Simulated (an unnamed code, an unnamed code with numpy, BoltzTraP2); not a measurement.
# Band extrema and thermoelectric coefficients of ZnH2 (invented, CdI2 type), part 3 of 3

Wanted: the gap, valleys, effective masses and constant-relaxation-time transport of ZnH2 (invented, CdI2 type).

unnamed code; DFT PBEsol, scalar-relativistic, plane waves, PAW.

So far. Step 7 (Band mesh and path): On this path the gap is indirect, 1.79 eV, with the valence top between K and Γ and the conduction bottom at K. The least direct gap is 2.94 eV. Step 10 (Effective masses): The refined gap is 1.747 eV, 47 meV under the value on the ground-state mesh, which misses an extremum.

## (11) Boltzmann transport at constant relaxation time

Boltzmann transport with one relaxation time: doping only moves the chemical potential, and τ drops out of the Seebeck and Hall coefficients.

This step: DFT PBEsol, scalar-relativistic, plane waves, PAW (unnamed code with numpy post-processing).

Numbers from this step:

| Quantity | Value |
| --- | --- |
| hole density-of-states mass at 300 K | 2.08 m_e, all valleys |
| electron density-of-states mass at 300 K | 0.688 m_e, all valleys; rough where light |
| gap used | 1.747 eV |

Rigid bands, constant relaxation time; rows that the mesh does not resolve are left out; y agrees with x. Transport, by row, the first 40 of 46 rows:

| T (K) | doping (cm^-3, + holes) | mu - E_VBM (eV) | S x (uV/K) | S z (uV/K) | sigma/tau x (1/(Ω m s)) | sigma/tau z (1/(Ω m s)) | kappa_e/tau x (W/(m K s)) | kappa_e/tau z (W/(m K s)) | S² sigma/tau x (W/(m K² s)) | S² sigma/tau z (W/(m K² s)) | R_H, B along z (cm³/C) | Lorenz number (1e-8 V²/K²) | conductivity mass (m_e) | minority/majority carriers | mean S with tau ~ 1/DOS (uV/K) |
| --- | --- | --- | --- | --- | --- | --- | --- | --- | --- | --- | --- | --- | --- | --- | --- |
| 300 | -1.00e21 | 2.233 | -27.5 | -21.3 | 1.06e20 | 1.30e19 | 7.98e14 | 9.99e13 | 8.03e10 | 5.90e9 | -0.00611 | 2.51 | 0.375 | 2.30e-39 | -3.6 |
| 300 | -3.00e20 | 1.977 | -48.1 | -44.5 | 3.54e19 | 4.73e18 | 2.53e14 | 3.33e13 | 8.22e10 | 9.39e9 | -0.0207 | 2.38 | 0.335 | 1.50e-34 | -28.2 |
| 300 | -1.00e19 | 1.744 | -248.4 | -248.7 | 1.27e18 | 1.73e17 | 7.27e12 | 9.70e11 | 7.84e10 | 1.07e10 | -0.622 | 1.91 | 0.312 | 3.80e-29 | -200.5 |
| 300 | -3.00e18 | 1.708 | -348.1 | -349.5 | 3.82e17 | 5.18e16 | 2.15e12 | 2.84e11 | 4.63e10 | 6.33e9 | -2.07 | 1.87 | 0.311 | 5.00e-28 | -300.3 |
| 300 | -1.00e18 | 1.679 | -441.6 | -443.4 | 1.28e17 | 1.73e16 | 7.12e11 | 9.38e10 | 2.49e10 | 3.39e9 | -6.21 | 1.86 | 0.31 | 4.80e-27 | -394 |
| 300 | -1.00e17 | 1.619 | -639.5 | -641.4 | 1.28e16 | 1.73e15 | 7.10e10 | 9.35e9 | 5.22e9 | 7.10e8 | -62.1 | 1.85 | 0.31 | 4.90e-25 | -592 |
| 300 | 1.00e17 | 0.1712 | 790.1 | 787.5 | 6.54e15 | 2.65e15 | 3.68e10 | 1.49e10 | 4.08e9 | 1.65e9 | 50.3 | 1.88 | 0.538 | 4.90e-25 | 740.8 |
| 300 | 1.00e18 | 0.1116 | 591.8 | 589.2 | 6.54e16 | 2.65e16 | 3.69e11 | 1.49e11 | 2.29e10 | 9.21e9 | 5.03 | 1.88 | 0.538 | 4.90e-27 | 542.5 |
| 300 | 3.00e18 | 0.0829 | 497.3 | 494.8 | 1.96e17 | 7.96e16 | 1.11e12 | 4.47e11 | 4.85e10 | 1.95e10 | 1.68 | 1.88 | 0.538 | 5.30e-28 | 448.2 |
| 300 | 1.00e19 | 0.051 | 394.3 | 391.8 | 6.54e17 | 2.65e17 | 3.70e12 | 1.50e12 | 1.02e11 | 4.07e10 | 0.502 | 1.89 | 0.538 | 4.70e-29 | 345.6 |
| 300 | 3.00e19 | 0.0203 | 301.6 | 299.3 | 1.96e18 | 7.94e17 | 1.12e13 | 4.53e12 | 1.78e11 | 7.11e10 | 0.167 | 1.91 | 0.538 | 4.70e-30 | 254.1 |
| 300 | 1.00e20 | -0.0188 | 204.6 | 202.6 | 6.53e18 | 2.63e18 | 3.86e13 | 1.55e13 | 2.73e11 | 1.08e11 | 0.0498 | 1.97 | 0.539 | 3.10e-31 | 160.6 |
| 300 | 3.00e20 | -0.0685 | 127 | 125.9 | 1.95e19 | 7.77e18 | 1.23e14 | 4.92e13 | 3.14e11 | 1.23e11 | 0.0162 | 2.11 | 0.543 | 1.50e-32 | 89.3 |
| 300 | 1.00e21 | -0.1619 | 67.4 | 66.8 | 6.30e19 | 2.49e19 | 4.38e14 | 1.73e14 | 2.86e11 | 1.11e11 | 0.00446 | 2.32 | 0.56 | 1.20e-34 | 36 |
| 600 | -1.00e21 | 2.219 | -54.5 | -57.4 | 1.06e20 | 1.33e19 | 1.67e15 | 2.30e14 | 3.15e11 | 4.40e10 | -0.00601 | 2.64 | 0.374 | 5.10e-20 | -4 |
| 600 | -3.00e20 | 1.967 | -89.2 | -86.1 | 3.52e19 | 4.64e18 | 4.68e14 | 6.11e13 | 2.80e11 | 3.44e10 | -0.0205 | 2.22 | 0.338 | 2.20e-17 | -54.8 |
| 600 | -1.00e20 | 1.836 | -154.7 | -152.5 | 1.22e19 | 1.63e18 | 1.48e14 | 1.94e13 | 2.91e11 | 3.80e10 | -0.0619 | 2.02 | 0.326 | 8.50e-16 | -112.6 |
| 600 | -3.00e19 | 1.744 | -245.7 | -243.8 | 3.70e18 | 5.00e17 | 4.25e13 | 5.62e12 | 2.23e11 | 2.97e10 | -0.207 | 1.91 | 0.321 | 1.70e-14 | -196.7 |
| 600 | -1.00e19 | 1.679 | -336.4 | -334.7 | 1.24e18 | 1.68e17 | 1.39e13 | 1.84e12 | 1.40e11 | 1.88e10 | -0.62 | 1.87 | 0.32 | 1.80e-13 | -285.1 |
| 600 | -3.00e18 | 1.613 | -438.7 | -437.1 | 3.72e17 | 5.04e16 | 4.16e12 | 5.49e11 | 7.16e10 | 9.62e9 | -2.07 | 1.86 | 0.319 | 2.10e-12 | -386.6 |
| 600 | -1.00e18 | 1.556 | -532.9 | -531.4 | 1.24e17 | 1.68e16 | 1.38e12 | 1.83e11 | 3.53e10 | 4.74e9 | -6.2 | 1.85 | 0.319 | 1.90e-11 | -480.7 |
| 600 | -1.00e17 | 1.436 | -731.1 | -729.7 | 1.24e16 | 1.68e15 | 1.38e11 | 1.82e10 | 6.64e9 | 8.94e8 | -62 | 1.85 | 0.319 | 1.90e-9 | -678.8 |
| 600 | 1.00e17 | 0.399 | 886 | 884.1 | 6.40e15 | 2.56e15 | 7.56e10 | 2.99e10 | 5.03e9 | 2.00e9 | 47.1 | 1.97 | 0.55 | 1.90e-9 | 828.8 |
| 600 | 1.00e18 | 0.2799 | 687.6 | 685.7 | 6.40e16 | 2.56e16 | 7.57e11 | 2.99e11 | 3.03e10 | 1.20e10 | 4.71 | 1.97 | 0.551 | 1.90e-11 | 630.4 |
| 600 | 3.00e18 | 0.2229 | 593 | 591.2 | 1.92e17 | 7.66e16 | 2.27e12 | 8.97e11 | 6.75e10 | 2.68e10 | 1.57 | 1.97 | 0.551 | 2.20e-12 | 535.9 |
| 600 | 1.00e19 | 0.1601 | 489.6 | 487.7 | 6.40e17 | 2.55e17 | 7.58e12 | 2.99e12 | 1.53e11 | 6.07e10 | 0.471 | 1.97 | 0.551 | 1.90e-13 | 432.5 |
| 600 | 3.00e19 | 0.1018 | 395.7 | 393.9 | 1.92e18 | 7.65e17 | 2.28e13 | 9.01e12 | 3.00e11 | 1.19e11 | 0.157 | 1.98 | 0.551 | 2.10e-14 | 338.9 |
| 600 | 1.00e20 | 0.0343 | 294.8 | 293.1 | 6.38e18 | 2.54e18 | 7.69e13 | 3.03e13 | 5.54e11 | 2.18e11 | 0.0466 | 2 | 0.553 | 1.70e-15 | 238.7 |
| 600 | 3.00e20 | -0.0371 | 207.8 | 206.4 | 1.90e19 | 7.54e18 | 2.37e14 | 9.29e13 | 8.21e11 | 3.21e11 | 0.0152 | 2.07 | 0.557 | 1.40e-16 | 153.3 |
| 600 | 1.00e21 | -0.1448 | 127.9 | 126.6 | 6.17e19 | 2.43e19 | 8.27e14 | 3.21e14 | 1.01e12 | 3.90e11 | 0.0042 | 2.23 | 0.572 | 5.30e-18 | 75.3 |
| 900 | -1.00e21 | 2.197 | -86.2 | -97 | 1.05e20 | 1.37e19 | 2.52e15 | 3.77e14 | 7.83e11 | 1.29e11 | -0.00587 | 2.68 | 0.377 | 2.20e-13 | -13.8 |
| 900 | -3.00e20 | 1.948 | -129.5 | -128 | 3.45e19 | 4.52e18 | 7.05e14 | 9.69e13 | 5.79e11 | 7.41e10 | -0.0204 | 2.28 | 0.345 | 1.80e-11 | -79.2 |
| 900 | -1.00e20 | 1.802 | -203.5 | -201.1 | 1.19e19 | 1.58e18 | 2.21e14 | 2.98e13 | 4.92e11 | 6.39e10 | -0.0617 | 2.07 | 0.334 | 3.60e-10 | -151.6 |
| 900 | -3.00e19 | 1.685 | -299.2 | -296.8 | 3.61e18 | 4.82e17 | 6.42e13 | 8.61e12 | 3.23e11 | 4.25e10 | -0.206 | 1.98 | 0.329 | 5.40e-9 | -244.7 |
| 900 | -1.00e19 | 1.593 | -391.5 | -389.1 | 1.21e18 | 1.62e17 | 2.12e13 | 2.84e12 | 1.85e11 | 2.45e10 | -0.619 | 1.95 | 0.328 | 5.30e-8 | -336 |
| 900 | -3.00e18 | 1.497 | -494.4 | -492 | 3.62e17 | 4.86e16 | 6.34e12 | 8.48e11 | 8.86e10 | 1.18e10 | -2.06 | 1.94 | 0.328 | 6.10e-7 | -438.5 |
| 900 | -1.00e18 | 1.411 | -588.8 | -586.4 | 1.21e17 | 1.62e16 | 2.11e12 | 2.83e11 | 4.19e10 | 5.57e9 | -6.19 | 1.94 | 0.328 | 5.50e-6 | -532.8 |
| 900 | -1.00e17 | 1.232 | -786.4 | -782.7 | 1.21e16 | 1.62e15 | 2.29e11 | 3.52e10 | 7.48e9 | 9.94e8 | -61.8 | 2.12 | 0.328 | 5.60e-4 | -730.9 |
| 900 | 1.00e17 | 0.6509 | 946.1 | 944.6 | 6.21e15 | 2.45e15 | 1.49e11 | 4.80e10 | 5.56e9 | 2.19e9 | 42.9 | 2.59 | 0.569 | 5.60e-4 | 867.4 |
| 900 | 1.00e18 | 0.4723 | 750.3 | 747.1 | 6.20e16 | 2.45e16 | 1.15e12 | 4.34e11 | 3.49e10 | 1.37e10 | 4.32 | 2.05 | 0.569 | 5.60e-6 | 682.5 |

Mean of the diagonal. Seebeck coefficient against p-type doping:

| p-type doping (cm^-3) | 300 K (μV/K) | 600 K (μV/K) | 900 K (μV/K) |
| --- | --- | --- | --- |
| 1.0e17 | 789 | 885 | 946 |
| 1.0e18 | 591 | 687 | 749 |
| 3.0e18 | 496 | 592 | 655 |
| 1.0e19 | 394 | 489 | 551 |
| 3.0e19 | 301 | 395 | 457 |
| 1.0e20 | 204 | 294 | 355 |
| 3.0e20 | 127 | 207 | 265 |
| 1.0e21 | 67.2 | 128 | 176 |

The density of states has structure finer than the step of the table below, so its rows give means over 0.2 eV, whole bins alone (the curve runs from -1.5 to 3.24 eV). Peaks (eV: height): -0.94: 1.70, 2.88: 0.966.

Density of states against energy, zero at the valence-band maximum; means over each step:

energy (eV), density of states (states/eV/cell) and a bar:
```
     -1.4       0.48 #########
     -1.2       0.90 ##################
     -1.0       1.52 ##############################
     -0.8       1.38 ###########################
     -0.6       1.12 ######################
     -0.4       0.71 ##############
     -0.2       0.32 ######
      0.0       0.06 #
      0.2       0.00 
      0.4       0.00 
      0.6       0.00 
      0.8       0.00 
      1.0       0.00 
      1.2       0.00 
      1.4       0.00 
      1.6       0.00 
      1.8       0.02 
      2.0       0.06 #
      2.2       0.09 ##
      2.4       0.25 #####
      2.6       0.45 #########
      2.8       0.74 ###############
      3.0       0.74 ###############
```

Settings: bands on 18×18×10 points, 1863 star functions (5 a point), sums on 96×96×55; no shift of the gap.

The thermal density-of-states mass of electrons, 0.69 mₑ, agrees with 0.67 mₑ from the curvature and the valley count.

## (12) BoltzTraP2

BoltzTraP2 reads the same dense bands, as an independent check.

This step: DFT PBEsol, scalar-relativistic, plane waves, PAW; rigid bands, constant relaxation time (BoltzTraP2 26.3.1).

Run with:

```
$ btp2 -vv -n 2 interpolate -m 10 -e -0.1 -E 0.1 boltztrap.boltztrap
$ btp2 -vv -n 2 integrate interpolation.bt2 300:801:250
```

Numbers of over 12 decimals in the logs are rounded to 6 here.

The log of the run:

```text
[... loader messages cut ...]
INFO    │ successfully loaded a VASP calculation
INFO    │ Fermi energy: 0.191237
INFO    │ Number of independent second-order linear response tensors: 2
INFO    │ Nvalence (before BANDANA) = 14.0
INFO    │ BANDANA output
INFO    │ 5 -0.070324 0.109698 True
INFO    │ 6 -0.036035 0.158201 True
INFO    │ 7 0.224192 0.513529 True
INFO    │ 8 0.271490 0.664115 True
INFO    │ Nvalence (after BANDANA chops off low and high lying bands) = 4.0
INFO    │ there are 330 irreducible k points in the input
INFO    │ 3300 irreducible k points have been requested
INFO    │ 12 unique rotations
INFO    │ 39600 total k points in the sphere
INFO    │ 3470 irreducible k points have been generated
INFO    │ the interpolation took 0.712 s
INFO    │ about to save the results to <dir>
INFO    │ saving the results took 0.103 s
INFO    │ successfully loaded a BT2 calculation
INFO    │ Fermi energy: 0.191237
INFO    │ sucessfully loaded interpolation.bt2
INFO    │ rebuilding the bands took 0.364 s
INFO    │ computing the DOS took 0.199 s
INFO    │ smoothing the DOS took 0.000868 s
INFO    │ Temperatures: [300. 550. 800.]
INFO    │ Fermi level from DFT: 0.191237
INFO    │ Refined Fermi level: 0.192471
INFO    │ Intrinsic chemical potential for each T: [0.19247136 0.19247136 0.19247136]
INFO    │ Chemical potentials: [-0.04726691 -0.04679218 -0.04631745 ...  0.63966632  0.64014104
INFO    │   0.64061577]
INFO    │ computing the FD moments took 0.745 s
INFO    │ trace output file: interpolation.trace
INFO    │ conductivity/seebeck output file: interpolation.condtens
INFO    │ Hall coefficient output file: interpolation.halltens
INFO    │ JSON output file: interpolation.btj
```

The job ended after 6.5 s (2 threads of Arm Neoverse V1, shared host; peak memory 0.34 GiB).

Resolved: 1.6 or more steps of the interpolation mesh to the thermal or Fermi wavevector, and some 400 points in the thermal shell; interpolated between the rows of .condtens and .halltens to the stated doping; y agrees with x. Transport, by row:

| T (K) | doping (cm^-3, + holes) | mu - E_VBM (eV) | S x (uV/K) | S z (uV/K) | sigma/tau x (1/(Ω m s)) | sigma/tau z (1/(Ω m s)) | kappa_e/tau x (W/(m K s)) | kappa_e/tau z (W/(m K s)) | R_H xyz, B along z (cm³/C) | resolved by the mesh |
| --- | --- | --- | --- | --- | --- | --- | --- | --- | --- | --- |
| 300 | -1.00e21 | 2.231 | -10.2 | -18.3 | 9.20e19 | 1.30e19 | 8.39e14 | 9.97e13 | -0.00722 | no |
| 300 | -3.00e20 | 1.975 | -30.2 | -47.5 | 3.74e19 | 4.72e18 | 2.29e14 | 3.20e13 | -0.0198 | no |
| 300 | -1.00e20 | 1.855 | -82.1 | -84.8 | 1.18e19 | 1.71e18 | 9.03e13 | 1.08e13 | -0.0658 | no |
| 300 | -3.00e19 | 1.786 | -170.3 | -166.6 | 3.89e18 | 5.34e17 | 2.03e13 | 3.04e12 | -0.2 | no |
| 300 | -1.00e19 | 1.744 | -257.3 | -252.6 | 1.23e18 | 1.74e17 | 7.09e12 | 9.90e11 | -0.636 | no |
| 300 | -1.00e18 | 1.679 | -444.5 | -445.1 | 1.24e17 | 1.73e16 | 7.49e11 | 9.81e10 | -6.39 | no |
| 300 | 1.00e18 | 0.1126 | 593.6 | 587.5 | 6.31e16 | 2.62e16 | 3.56e11 | 1.47e11 | 5.2 | no |
| 300 | 1.00e19 | 0.0519 | 395.6 | 389.9 | 6.34e17 | 2.62e17 | 3.62e12 | 1.49e12 | 0.516 | no |
| 300 | 3.00e19 | 0.021 | 302 | 297 | 1.92e18 | 7.88e17 | 1.11e13 | 4.54e12 | 0.17 | no |
| 300 | 1.00e20 | -0.0184 | 204.6 | 200.1 | 6.42e18 | 2.61e18 | 3.91e13 | 1.58e13 | 0.0505 | no |
| 300 | 3.00e20 | -0.0687 | 129.4 | 126.1 | 1.94e19 | 7.68e18 | 1.22e14 | 5.02e13 | 0.0161 | no |
| 300 | 1.00e21 | -0.1619 | 70.5 | 68.7 | 6.29e19 | 2.53e19 | 4.38e14 | 1.70e14 | 0.00442 | no |
| 550 | -1.00e21 | 2.222 | -46.6 | -49.1 | 1.02e20 | 1.33e19 | 1.62e15 | 2.06e14 | -0.0063 | no |
| 550 | -3.00e20 | 1.969 | -76.8 | -79.7 | 3.50e19 | 4.64e18 | 4.39e14 | 5.62e13 | -0.0207 | no |
| 550 | -1.00e20 | 1.84 | -146.2 | -141.3 | 1.22e19 | 1.66e18 | 1.36e14 | 1.82e13 | -0.062 | no |
| 550 | -3.00e19 | 1.753 | -235.8 | -232.6 | 3.72e18 | 5.11e17 | 3.86e13 | 5.16e12 | -0.206 | no |
| 550 | -1.00e19 | 1.692 | -326.9 | -323.7 | 1.24e18 | 1.71e17 | 1.26e13 | 1.68e12 | -0.62 | no |
| 550 | -1.00e18 | 1.578 | -523.4 | -520.3 | 1.24e17 | 1.71e16 | 1.25e12 | 1.67e11 | -6.22 | no |
| 550 | 1.00e18 | 0.2504 | 675.7 | 672.7 | 6.37e16 | 2.56e16 | 6.82e11 | 2.75e11 | 4.8 | yes |
| 550 | 1.00e19 | 0.1405 | 477.8 | 474.8 | 6.37e17 | 2.56e17 | 6.87e12 | 2.76e12 | 0.479 | yes |
| 550 | 3.00e19 | 0.0867 | 384 | 381.2 | 1.91e18 | 7.66e17 | 2.07e13 | 8.33e12 | 0.159 | yes |
| 550 | 1.00e20 | 0.0239 | 283.3 | 280.9 | 6.37e18 | 2.55e18 | 7.01e13 | 2.81e13 | 0.0473 | yes |
| 550 | 3.00e20 | -0.0438 | 197 | 195.7 | 1.91e19 | 7.56e18 | 2.16e14 | 8.58e13 | 0.0153 | yes |
| 550 | 1.00e21 | -0.1485 | 118.6 | 117.4 | 6.20e19 | 2.46e19 | 7.62e14 | 2.96e14 | 0.00424 | no |
| 800 | -1.00e21 | 2.205 | -75 | -83 | 1.05e20 | 1.36e19 | 2.28e15 | 3.27e14 | -0.00596 | no |
| 800 | -3.00e20 | 1.955 | -115.4 | -113.6 | 3.45e19 | 4.55e18 | 6.28e14 | 8.34e13 | -0.0206 | no |
| 800 | -1.00e20 | 1.814 | -188.1 | -184.4 | 1.20e19 | 1.60e18 | 1.93e14 | 2.60e13 | -0.0618 | no |
| 800 | -3.00e19 | 1.706 | -283.2 | -279.4 | 3.64e18 | 4.92e17 | 5.59e13 | 7.48e12 | -0.206 | no |
| 800 | -1.00e19 | 1.623 | -375.4 | -371.6 | 1.22e18 | 1.65e17 | 1.84e13 | 2.46e12 | -0.619 | no |
| 800 | -1.00e18 | 1.461 | -572.6 | -568.8 | 1.22e17 | 1.66e16 | 1.82e12 | 2.43e11 | -6.19 | no |
| 800 | 1.00e18 | 0.4063 | 731.9 | 729 | 6.25e16 | 2.48e16 | 1.01e12 | 3.91e11 | 4.46 | yes |
| 800 | 1.00e19 | 0.2469 | 533.8 | 530.9 | 6.25e17 | 2.48e17 | 1.02e13 | 3.93e12 | 0.445 | yes |
| 800 | 3.00e19 | 0.17 | 439.8 | 436.9 | 1.87e18 | 7.43e17 | 3.07e13 | 1.18e13 | 0.148 | yes |
| 800 | 1.00e20 | 0.0826 | 338 | 335.2 | 6.24e18 | 2.47e18 | 1.03e14 | 3.95e13 | 0.044 | yes |
| 800 | 3.00e20 | -0.0051 | 248.8 | 246.2 | 1.86e19 | 7.35e18 | 3.13e14 | 1.19e14 | 0.0143 | yes |
| 800 | 1.00e21 | -0.1257 | 162.5 | 159.4 | 6.07e19 | 2.38e19 | 1.07e15 | 4.02e14 | 0.00398 | no |

## (13) Summary of results

```json
{
  "gap": "1.747 eV, indirect",
  "valence-band maximum": "Γ–K at 0.71",
  "conduction-band minimum": "K",
  "electron masses (mₑ)": "0.217, 0.217, 1.59",
  "electron valleys": "2",
  "hole masses (mₑ)": "0.319, 0.577, 1.2",
  "hole valleys": "6",
  "Seebeck coefficient at 300 K, n-type 1e19 cm⁻³ (x, y, z)": "-248, -248, -249 µV/K",
  "Seebeck coefficient at 300 K, p-type 1e19 cm⁻³ (x, y, z)": "394, 394, 392 µV/K"
}
```

ZnH2 (invented, CdI2 type) has an indirect gap of 1.75 eV at this level, from Γ–K at 0.71 to K, with conductivity masses of 0.30 mₑ (from the curvature) for electrons and 0.53 mₑ for holes. The conduction valley is strongly anisotropic: its heaviest mass is 7.3 times its lightest. Between 1e17 and 1e18 cm⁻³ the Seebeck coefficient of holes falls by 198 µV/K, the (k/e) ln 10 = 198 µV/K a decade of a non-degenerate gas. Semilocal functionals usually give gaps that are too small, and light masses that are too light along with them. The structure was built on a prototype and is not known to exist; its stability against other structures was not tested.

[Launcher and loader lines and one remark on files are left out of these logs.]

[Logs are printed without paths, hosts, clocks, repeated set-up lines and the standing remarks that a program may print on its own settings, such as how far it seeks lower states.]

[Hosts, paths, dates, database ids (printed as entryN), source tags and the programs' standing remarks are cut or masked in the printed files.]
